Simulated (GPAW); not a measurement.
**Near-edge structure at the K K edge of KCaCl3 (Cm)**

Aim: the near-edge shape at the K K edge of KCaCl3 (Cm), and what the core hole does to it.

Main program and level: GPAW 26.7.0; X-ray absorption from dipole matrix elements to empty bands, plane-wave PAW LDA.

## Step 1: Set-up

It takes space group Cm (No. 8, monoclinic). The conventional cell has a = 7.646 Å, b = 7.649 Å, c = 5.407 Å, α = 90.00°, β = 90.01°, γ = 90.00°. Nearest to Ca lie 6 Cl at 2.70 to 2.71 Å. Nearest to K lie 12 Cl at 3.75 to 3.90 Å. Cl has 2 Ca at 2.70 to 2.71 Å and 4 K at 3.75 to 3.90 Å nearest. Cl has 2 Ca at 2.70 Å and 4 K at 3.75 to 3.89 Å nearest. Farther neighbours and most contacts between anions are not listed.

Structure file:

```cif
data_structure
_symmetry_space_group_name_H-M 'Cm'
_symmetry_Int_Tables_number 8
_cell_length_a 7.6457
_cell_length_b 7.6486
_cell_length_c 5.4065
_cell_angle_alpha 90.000
_cell_angle_beta 90.006
_cell_angle_gamma 90.000
_cell_volume 316.17
loop_
_atom_site_label
_atom_site_type_symbol
_atom_site_symmetry_multiplicity
_atom_site_Wyckoff_symbol
_atom_site_fract_x
_atom_site_fract_y
_atom_site_fract_z
_atom_site_occupancy
Ca1 Ca 2 a 0.49789 0.00000 0.48521 1
K1 K 2 a 0.99805 0.00000 0.99999 1
Cl1 Cl 4 b 0.74747 0.74805 0.48278 1
Cl2 Cl 2 a 0.50729 0.00000 0.98514 1
```

## Step 2: Ground state of the crystal

The ground state comes first: it tells whether the system has a gap, which decides how the excited electron is treated.

scf.py reads:

```python
import numpy as np
from ase import Atoms
from ase.parallel import parprint, paropen
from gpaw import GPAW, PW, FermiDirac, Mixer, MixerDif, setup_paths
from gpaw.test import gen
setup_paths.insert(0, '.')
gen('K', name='nch1s', xcname='LDA', corehole=(1, 0, 0), write_xml=True)
from gpaw.mpi import world
world.barrier()

atoms = Atoms('CaKCl3',
    cell=[[3.822865, -3.824314, 0],
     [3.822865, 3.824314, 0],
     [-0.000528, 0, 5.406517]],
    scaled_positions=[[0.497894, 0.497894, 0.485213],
     [0.998047, 0.998047, 0.999985],
     [0.999421, 0.495523, 0.482776],
     [0.507289, 0.507289, 0.985141],
     [0.495523, 0.999421, 0.482776]],
    pbc=True)
atoms.calc = calc = GPAW(legacy_gpaw=True, mode=PW(430), xc='LDA', setups={1: 'nch1s'},
    kpts={'size': (5, 5, 5), 'gamma': True}, occupations=FermiDirac(0.05),
    charge=0, mixer=Mixer(0.1, 5, 50), maxiter=150,
    convergence={'density': 0.0001}, txt='scf.txt')
energy = atoms.get_potential_energy() + calc.get_reference_energy()
ef = calc.get_fermi_level()
out = dict(energy=energy, fermi=ef, forces=atoms.get_forces().tolist())
parprint(f'all-electron energy {energy:.4f} eV, Fermi level {ef:.4f} eV')
ev = np.array([[calc.get_eigenvalues(k, s) for k in range(len(calc.get_ibz_k_points()))] for s in range(calc.get_number_of_spins())])
out['homo'], out['lumo'], out['counts'] = ev[ev < ef].max(), ev[ev > ef].min(), sorted(set((ev < ef).sum((0, 2)).tolist()))
out['filled'] = (ev[:, 0] < ef).sum(1).tolist()
import json
with paropen('out.json', 'w') as f:
    json.dump(out, f)
```

Launch:

```console
$ OMP_NUM_THREADS=1 mpirun -n 4 gpaw python scf.py
```

Numbers of over 12 decimals in the logs are rounded to 6 here.

The log of the run:

```text
Input parameters:
  convergence: {density: 0.0001}
  kpts: {gamma: True,
         size: (5, 5, 5)}
  maxiter: 150
  mixer: {backend: pulay,
          beta: 0.1,
          method: separate,
          nmaxold: 5,
          weight: 50}
  mode: {ecut: 430.0,
         name: pw}
  occupations: {fixmagmom: False,
                name: fermi-dirac,
                width: 0.05}
  setups: {1: nch1s}

Initialize ...

[... PAW data sets ...]

Reference energy: -72364.471740  # eV

Spin-paired calculation

[... convergence settings ...]
Symmetries present (total): 2
  [... symmetry matrices ...]

125 k-points: 5 x 5 x 5 Monkhorst-Pack grid
39 k-points in the irreducible part of the Brillouin zone
       k-points in crystal coordinates                weights
   0:     0.00000000    0.00000000    0.00000000          1/125
   1:     0.00000000    0.00000000    0.20000000          2/125
   2:     0.00000000    0.00000000    0.40000000          2/125
   3:     0.20000000   -0.20000000    0.00000000          2/125
   4:     0.20000000   -0.20000000    0.20000000          4/125
   5:     0.20000000   -0.20000000    0.40000000          4/125
   6:     0.20000000    0.00000000   -0.40000000          4/125
   7:     0.20000000    0.00000000   -0.20000000          4/125
   8:     0.20000000    0.00000000    0.00000000          4/125
   9:     0.20000000    0.00000000    0.20000000          4/125
          ...
  38:     0.40000000    0.40000000    0.40000000          2/125

Wave functions: Plane wave expansion
  Cutoff energy: 430.000 eV
  Number of coefficients (min, max): 3188, 3207
  Pulay-stress correction: 0.000000 eV/Ang^3 (de/decut=0.000000)
  Using FFTW library
  Wavefunction extrapolation:
    Improved wavefunction reuse through dual PAW basis

Occupation numbers: Fermi-Dirac:
  width: 0.0500  # eV

Eigensolver
   Davidson(niter=2)

Densities:
  Coarse grid: 27*27*27 grid
  Fine grid: 54*54*54 grid
  Total Charge: 0.000000

Density mixing:
  Method: separate
  Backend: pulay
  Linear mixing parameter: 0.1
  old densities: 5
  Width of damping distribution: 1.1
  Damping of long wavelength oscillations: 50

[... Hamiltonian set-up ...]
Number of atoms: 5
Number of atomic orbitals: 22
Number of bands in calculation: 22
Number of valence electrons: 40
Bands to converge: occupied

... initialized

Initializing position-dependent things.

Density initialized from atomic densities
Creating initial wave functions:
  22 bands from LCAO basis set

         Cl       K

              Cl
        Ca
            Cl

Atomic positions and initial magnetic moments

Positions:
   0 Ca     3.806507   -0.000000    2.623312    ( 0.0000,  0.0000,  0.0000)
   1 K      7.630270    0.000000    5.406436    ( 0.0000,  0.0000,  0.0000)
   2 Cl     5.714714   -1.927064    2.610137    ( 0.0000,  0.0000,  0.0000)
   3 Cl     3.878075   -0.000000    5.326182    ( 0.0000,  0.0000,  0.0000)
   4 Cl     5.714714    1.927064    2.610137    ( 0.0000,  0.0000,  0.0000)

Unit cell:
           periodic     x           y           z      points  spacing
  1. axis:    yes    3.822865   -3.824314    0.000000    27     0.2003
  2. axis:    yes    3.822865    3.824314    0.000000    27     0.2003
  3. axis:    yes   -0.000528    0.000000    5.406517    27     0.2002

  Lengths:   5.407372   5.407372   5.406517
  Angles:   90.003956  90.003956  90.021713

Effective grid spacing dv^(1/3) = 0.2003

iter:   1   -21.573757
iter:   2   -21.528390   -1.20  -1.26
iter:   3   -21.347411   -1.65  -1.36
iter:   4   -21.308281   -1.81  -1.54
iter:   5   -21.280791   -2.73  -1.79
iter:   6   -21.281717   -3.53  -2.56
iter:   7   -21.280382c  -3.46  -2.58
iter:   8   -21.279640c  -4.27  -2.80
iter:   9   -21.279685c  -5.13  -3.30
iter:  10   -21.279606c  -4.87  -3.21
iter:  11   -21.279589c  -6.03  -3.64
iter:  12   -21.279593c  -6.50  -4.21c
iter:  13   -21.279590c  -6.29  -3.99
iter:  14   -21.279589c  -7.22  -4.29c
iter:  15   -21.279589c  -8.58c -4.86c

Converged after 15 iterations.

Dipole moment: (0.801547, -0.000000, 4.762520) |e|*Ang

Energy contributions relative to reference atoms: (reference = -72364.471740)

Kinetic:         +9.246766
Potential:       -9.051397
External:        +0.000000
XC:             -20.233862
Entropy (-ST):   -0.000000
Local:           -1.241096
SIC:             +0.000000
--------------------------
Free energy:    -21.279589
Extrapolated:   -21.279589

Showing only first 2 kpts
 Kpt  Band  Eigenvalues  Occupancy
  0    18     -0.59549    2.00000
  0    19     -0.59452    2.00000
  0    20      4.04265    0.00000
  0    21      6.97179    0.00000

  1    18     -0.64505    2.00000
  1    19     -0.64401    2.00000
  1    20      4.46182    0.00000
  1    21      5.83845    0.00000

Fermi level: 1.41986

Gap: 4.394 eV
Transition (v -> c):
  (s=0, k=38, n=19, [0.40, 0.40, 0.40]) -> (s=0, k=0, n=20, [0.00, 0.00, 0.00])
Direct/indirect transitions are different
Direct gap: 4.637 eV
Transition at: (s=0, k=0, n=19, [0.00, 0.00, 0.00])

Forces in eV/Ang:
  0 Ca    0.05087    0.00000    0.00931
  1 K    -0.01698    0.00000    0.03757
  2 Cl   -0.01188    0.01328   -0.02261
  3 Cl   -0.00942    0.00000   -0.00140
  4 Cl   -0.01188   -0.01328   -0.02261
Scalar-relativistic atomic LDA calculation for K (Potassium, Z=19)
Core hole in 1s state (1s occupation: 2.0)
600 radial gridpoints.
|------------------------------------------------|
|------------------------------------------------|
[... the atom generator's iteration count ...]

Energy contributions:
-------------------------
Kinetic:     +603.629459
XC:           -31.781403
Potential:  -1172.356607
-------------------------
Total:       -600.508551

state      eigenvalue         ekin         rmax
-----------------------------------------------
1s^2.0 :  -129.023652   173.465960        0.053
2s^2.0 :   -12.943555    28.374506        0.319
2p^6.0 :   -10.290743    27.445434        0.263
3s^2.0 :    -1.292727     5.171372        1.076
3p^6.0 :    -0.692304     4.089400        1.153
4s^1.0 :    -0.089213     0.396780        4.027
-----------------------------------------------
(units: Bohr and Hartree)

Generating PAW setup
Kinetic energy of the core from tauc = 570.654399
Cutoffs:
rc(s)=2.120
rc(p)=2.090
rc(d)=1.770
rc(vbar)=2.070
rc(comp)=2.090
rc(nct)=2.120

Kinetic energy of the core states: 568.353535
Charge: 0.0
Core electrons: 10.0
Valence electrons: 9.0
Pseudo-core charge: 0.000523
Shape function alpha=2.289
Pseudo-electron charge 7.262086
state    eigenvalue         norm
--------------------------------
3s(2) :    -1.292727     0.968078
4s(1) :    -0.089213     0.996153
3p(6) :    -0.692304     0.721542
*p    :     0.307696
*d    :     0.000000
--------------------------------

Diagonalizing with gridspacing h=0.050

state   all-electron     PAW
-------------------------------
3s:      -1.292727    -1.293301
3p:      -0.692304    -0.693571
*d:                    0.006385
*f:                    0.053587
-------------------------------
all-electron energy -72385.7513 eV, Fermi level 1.4199 eV
```

The job ended after 14 s (4 MPI ranks of Arm Neoverse V2, shared host; peak memory 0.2 GiB; 54 s of CPU time).

The mesh shows a gap of 4.39 eV, so the hole is first treated in a charged cell, without the excited electron.

## Step 3: Spectrum without a core hole, K atom 2

This cheap baseline ignores the attraction of the hole: it shows the absorber's empty states as they are in the ground state. The data set with a hole of occupation 0 only carries the core orbital.

The absorber has 7 Cl at 3.75 to 3.83 Å and 5 Cl at 3.88 to 3.89 Å (distorted cuboctahedral, site symmetry m).

xas.py reads:

```python
import numpy as np
from ase import Atoms
from ase.parallel import parprint, paropen
from gpaw import GPAW, PW, FermiDirac, Mixer, MixerDif, setup_paths
from gpaw.test import gen
setup_paths.insert(0, '.')
gen('K', name='nch1s', xcname='LDA', corehole=(1, 0, 0), write_xml=True)
from gpaw.mpi import world
world.barrier()

atoms = Atoms('CaKCl3',
    cell=[[3.822865, -3.824314, 0],
     [3.822865, 3.824314, 0],
     [-0.000528, 0, 5.406517]],
    scaled_positions=[[0.497894, 0.497894, 0.485213],
     [0.998047, 0.998047, 0.999985],
     [0.999421, 0.495523, 0.482776],
     [0.507289, 0.507289, 0.985141],
     [0.495523, 0.999421, 0.482776]],
    pbc=True)
atoms.calc = calc = GPAW(legacy_gpaw=True, mode=PW(430), xc='LDA', setups={1: 'nch1s'},
    kpts={'size': (5, 5, 5), 'gamma': True}, occupations=FermiDirac(0.02),
    charge=0, mixer=Mixer(0.1, 5, 50), maxiter=150,
    convergence={'density': 0.0001}, txt='scf.txt')
energy = atoms.get_potential_energy() + calc.get_reference_energy()
ef = calc.get_fermi_level()
out = dict(energy=energy, fermi=ef, forces=atoms.get_forces().tolist())
parprint(f'all-electron energy {energy:.4f} eV, Fermi level {ef:.4f} eV')
ev = np.array([[calc.get_eigenvalues(k, s) for k in range(len(calc.get_ibz_k_points()))] for s in range(calc.get_number_of_spins())])
out['homo'], out['lumo'], out['counts'] = ev[ev < ef].max(), ev[ev > ef].min(), sorted(set((ev < ef).sum((0, 2)).tolist()))
out['filled'] = (ev[:, 0] < ef).sum(1).tolist()

from ase.units import Ha
from gpaw.xas import dipole_matrix_elements
nb = int(calc.get_number_of_electrons() / 2) + 97
top, nb = nb, nb + 8 + nb // 12
nscf = calc.fixed_density(kpts={'size': (3, 3, 3), 'gamma': True}, nbands=nb,
    convergence={'bands': top, 'eigenstates': 1e-5}, maxiter=60, txt='nscf.txt')
cell = atoms.cell.array
ops = [cell.T @ U.T @ np.linalg.inv(cell.T) for U in nscf.wfs.kd.symmetry.op_scc]
filled = [20]  # bands filled in the ground state, by spin
E = np.arange(-25, 34, 0.1)
fwhm = np.interp(E, [4, 25], [0.9, 3.5])
Y, X, zero, highest = 0, 0, 1e9, 1e9
for spin in range(nscf.get_number_of_spins()):
    wfs = nscf.wfs
    A = dipole_matrix_elements(wfs.setups[1])
    eps = np.zeros((wfs.kd.nibzkpts, nb))
    d = np.zeros((3, A.shape[1], wfs.kd.nibzkpts, nb), complex)
    for kpt in wfs.kpt_u:
        if kpt.s == spin and 1 in kpt.P_ani:
            eps[kpt.k] = kpt.eps_n * Ha
            d[:, :, kpt.k] = (kpt.weight * wfs.nspins / 2) ** 0.5 * np.inner(A, kpt.P_ani[1])
    world.sum(eps)
    world.sum(d)
    T = np.einsum('amkn,bmkn->abkn', d, d.conj()).real
    T = sum(np.einsum('ai,ijkn,bj->abkn', R, T, R) for R in ops) / len(ops)
    empty = np.ones_like(eps, bool) & (np.arange(nb) >= filled[spin])
    zero, highest = min(zero, eps[empty].min()), min(highest, eps[:, top - 1].min())
    lines = [(eps, T, empty)] if spin == 0 else lines + [(eps, T, empty)]
for eps, T, empty in lines:
    f = np.einsum('aakn->akn', T).reshape(3, -1)
    x = eps.ravel() - zero
    w = np.interp(x, E, fwhm) / 2.35482
    g = np.exp(-0.5 * ((E[:, None] - x) / w) ** 2) / (w * (2 * np.pi) ** 0.5)
    Y = Y + (f * empty.ravel()) @ g.T
    X = X + (f * ~empty.ravel()) @ g.T
out.update(E=E.round(2).tolist(), xas=Y.tolist(), xes=X.tolist(), zero=zero, valid=highest - zero, nk=len(eps), nb=nb)
for i in range(0, len(E), 10):
    parprint(f'{E[i]:7.2f}', *(f'{v:10.3e}' for v in Y[:, i]))
import json
with paropen('out.json', 'w') as f:
    json.dump(out, f)
```

Launch:

```console
$ OMP_NUM_THREADS=1 mpirun -n 4 gpaw python xas.py
```

The log of the run:

```text
Input parameters:
  convergence: {density: 0.0001}
  kpts: {gamma: True,
         size: (5, 5, 5)}
  maxiter: 150
  mixer: {backend: pulay,
          beta: 0.1,
          method: separate,
          nmaxold: 5,
          weight: 50}
  mode: {ecut: 430.0,
         name: pw}
  occupations: {fixmagmom: False,
                name: fermi-dirac,
                width: 0.02}
  setups: {1: nch1s}

Initialize ...

[...]
*p    :     0.307696
*d    :     0.000000
--------------------------------

Diagonalizing with gridspacing h=0.050

state   all-electron     PAW
-------------------------------
3s:      -1.292727    -1.293301
3p:      -0.692304    -0.693571
*d:                    0.006385
*f:                    0.053587
-------------------------------
all-electron energy -72385.7513 eV, Fermi level 1.4199 eV
[...]
32.00  9.137e-07  9.048e-07  9.001e-07
  33.00  8.301e-07  8.204e-07  8.043e-07
[key lines of the parts left out:]
Converged after 15 iterations.
Dipole moment: (0.801547, -0.000000, 4.762520) |e|*Ang
Free energy:    -21.279589
Fermi level: 1.41986
```

Elapsed: 34 s, on 4 MPI ranks; peak memory 0.25 GiB; 2.3 min of CPU time.

The K K spectrum, K atom 2, no core hole (energy from the lowest empty level; intensity scaled to a mean of 1 over the first 20 eV):

| E (eV) | intensity |
| --- | --- |
| -2.00 | 0.00 |
| -1.25 | 0.00 |
| -0.50 | 0.00 |
| 0.25 | 0.01 |
| 1.00 | 0.13 |
| 1.75 | 0.37 |
| 2.50 | 0.42 |
| 3.25 | 1.36 |
| 4.00 | 1.29 |
| 4.75 | 2.03 |
| 5.50 | 2.90 |
| 6.25 | 1.19 |
| 7.00 | 0.41 |
| 7.75 | 0.26 |
| 8.50 | 0.29 |
| 9.25 | 0.31 |
| 10.00 | 0.37 |
| 10.75 | 0.73 |
| 11.50 | 1.25 |
| 12.25 | 1.49 |
| 13.00 | 1.31 |
| 13.75 | 1.37 |
| 14.50 | 1.76 |
| 15.25 | 1.85 |
| 16.00 | 1.46 |
| 16.75 | 1.03 |
| 17.50 | 0.81 |
| 18.25 | 0.73 |
| 19.00 | 0.76 |
| 19.75 | 0.90 |
| 20.50 | 1.00 |
| 21.25 | 0.99 |
| 22.00 | 0.92 |
| 22.75 | 0.93 |
| 23.50 | 1.03 |
| 24.25 | 1.12 |
| 25.00 | 1.17 |
| 25.75 | 1.23 |
| 26.50 | 1.32 |
| 27.25 | 1.41 |
| 28.00 | 1.44 |
| 28.75 | 1.38 |
| 29.50 | 1.25 |
| 30.25 | 1.11 |
| 31.00 | 0.97 |

Main maxima below 30 eV (height): 3.3 eV (1.39), 5.4 eV (2.98), 12.2 eV (1.49), 15.0 eV (1.88), 20.7 eV (1.01) and 27.9 eV (1.44). A K edge sees empty p states on the absorber.

The same matrix elements for filled bands give the K K emission of K atom 2 (ground-state approximation; energy from the lowest empty level, largest value 1):

| E (eV) | emission |
| --- | --- |
| -24.00 | 0.00 |
| -23.25 | 0.00 |
| -22.50 | 0.00 |
| -21.75 | 0.00 |
| -21.00 | 0.00 |
| -20.25 | 0.00 |
| -19.50 | 0.00 |
| -18.75 | 0.00 |
| -18.00 | 0.00 |
| -17.25 | 0.01 |
| -16.50 | 0.50 |
| -15.75 | 0.75 |
| -15.00 | 0.03 |
| -14.25 | 0.00 |
| -13.50 | 0.00 |
| -12.75 | 0.00 |
| -12.00 | 0.00 |
| -11.25 | 0.00 |
| -10.50 | 0.00 |
| -9.75 | 0.00 |
| -9.00 | 0.00 |
| -8.25 | 0.00 |
| -7.50 | 0.00 |
| -6.75 | 0.00 |
| -6.00 | 0.00 |
| -5.25 | 0.00 |
| -4.50 | 0.00 |
| -3.75 | 0.00 |
| -3.00 | 0.00 |
| -2.25 | 0.00 |
| -1.50 | 0.00 |
| -0.75 | 0.00 |
| 0.00 | 0.00 |
| 0.75 | 0.00 |
| 1.50 | 0.00 |
| 2.25 | 0.00 |
| 3.00 | 0.00 |

Emission maxima: -16.0 eV (1.00).

## Step 4: Supercell without a hole, the energy reference

The photon energy needs a difference of total energies, so the cell and mesh of the coming hole run are first run without a hole.

scf.py, as its differences from that of step 2:

```diff
@@ -10,14 +10,19 @@
 
-atoms = Atoms('CaKCl3',
-    cell=[[3.822865, -3.824314, 0],
-     [3.822865, 3.824314, 0],
-     [-0.000528, 0, 5.406517]],
-    scaled_positions=[[0.497894, 0.497894, 0.485213],
-     [0.998047, 0.998047, 0.999985],
-     [0.999421, 0.495523, 0.482776],
-     [0.507289, 0.507289, 0.985141],
-     [0.495523, 0.999421, 0.482776]],
+atoms = Atoms('Ca2K2Cl6',
+    cell=[[-7.64573, 0, 0],
+     [3.822337, -3.824314, 5.406517],
+     [3.822337, 3.824314, 5.406517]],
+    scaled_positions=[[0.7447125, 0.2426065, 0.2426065],
+     [0.2447125, 0.7426065, 0.7426065],
+     [0.5019455, 0.4999925, 0.4999925],
+     [0.0019455, 0.9999925, 0.9999925],
+     [0.493916, 0.493337, 0.989439],
+     [0.993916, 0.993337, 0.489439],
+     [0.9852815, 0.4925705, 0.4925705],
+     [0.4852815, 0.9925705, 0.9925705],
+     [0.493916, 0.989439, 0.493337],
+     [0.993916, 0.489439, 0.993337]],
     pbc=True)
-atoms.calc = calc = GPAW(legacy_gpaw=True, mode=PW(430), xc='LDA', setups={1: 'nch1s'},
-    kpts={'size': (5, 5, 5), 'gamma': True}, occupations=FermiDirac(0.05),
+atoms.calc = calc = GPAW(legacy_gpaw=True, mode=PW(430), xc='LDA', setups={2: 'nch1s'},
+    kpts={'size': (2, 2, 2), 'gamma': True}, occupations=FermiDirac(0.02),
     charge=0, mixer=Mixer(0.1, 5, 50), maxiter=150,
```

Launch:

```console
$ OMP_NUM_THREADS=1 mpirun -n 4 gpaw python scf.py
```

The log of the run:

```text
Input parameters:
  convergence: {density: 0.0001}
  kpts: {gamma: True,
         size: (2, 2, 2)}
  maxiter: 150
  mixer: {backend: pulay,
          beta: 0.1,
          method: separate,
          nmaxold: 5,
          weight: 50}
  mode: {ecut: 430.0,
         name: pw}
  occupations: {fixmagmom: False,
                name: fermi-dirac,
                width: 0.02}
  setups: {2: nch1s}

Initialize ...

[...]
3s(2) :    -1.292727     0.968078
4s(1) :    -0.089213     0.996153
3p(6) :    -0.692304     0.721542
*p    :     0.307696
*d    :     0.000000
--------------------------------

Diagonalizing with gridspacing h=0.050

state   all-electron     PAW
-------------------------------
3s:      -1.292727    -1.293301
3p:      -0.692304    -0.693571
*d:                    0.006385
*f:                    0.053587
-------------------------------
all-electron energy -144771.4854 eV, Fermi level 1.4451 eV
[key lines of the parts left out:]
Converged after 15 iterations.
Dipole moment: (-0.396803, -0.000000, 18.399332) |e|*Ang
Free energy:    -42.541951
Fermi level: 1.44511
```

Elapsed: 13 s, on 4 MPI ranks; peak memory 0.24 GiB.

Reference energy: -144771.485 eV with the cores included.

(Continued in part 2 of 3.)

[Banner, clock and machine lines of the logs are left out without a mark of their own.]

[Logs are printed without paths, hosts, clocks, repeated set-up lines and the standing remarks that a program may print on its own settings, such as how far it seeks lower states.]

[Hosts, paths, dates, database ids (printed as entryN), source tags and the programs' standing remarks are cut or masked in the printed files.]

[Lists of maxima count a maximum above −3 eV only where it reaches 4 % of the highest in the window and stands out from its surroundings by 2 % of it (1.5 % where it reaches 55 %); shoulders and weaker maxima are passed over, and of the rest the first, up to two pre-edge ones and the few strongest are named.]
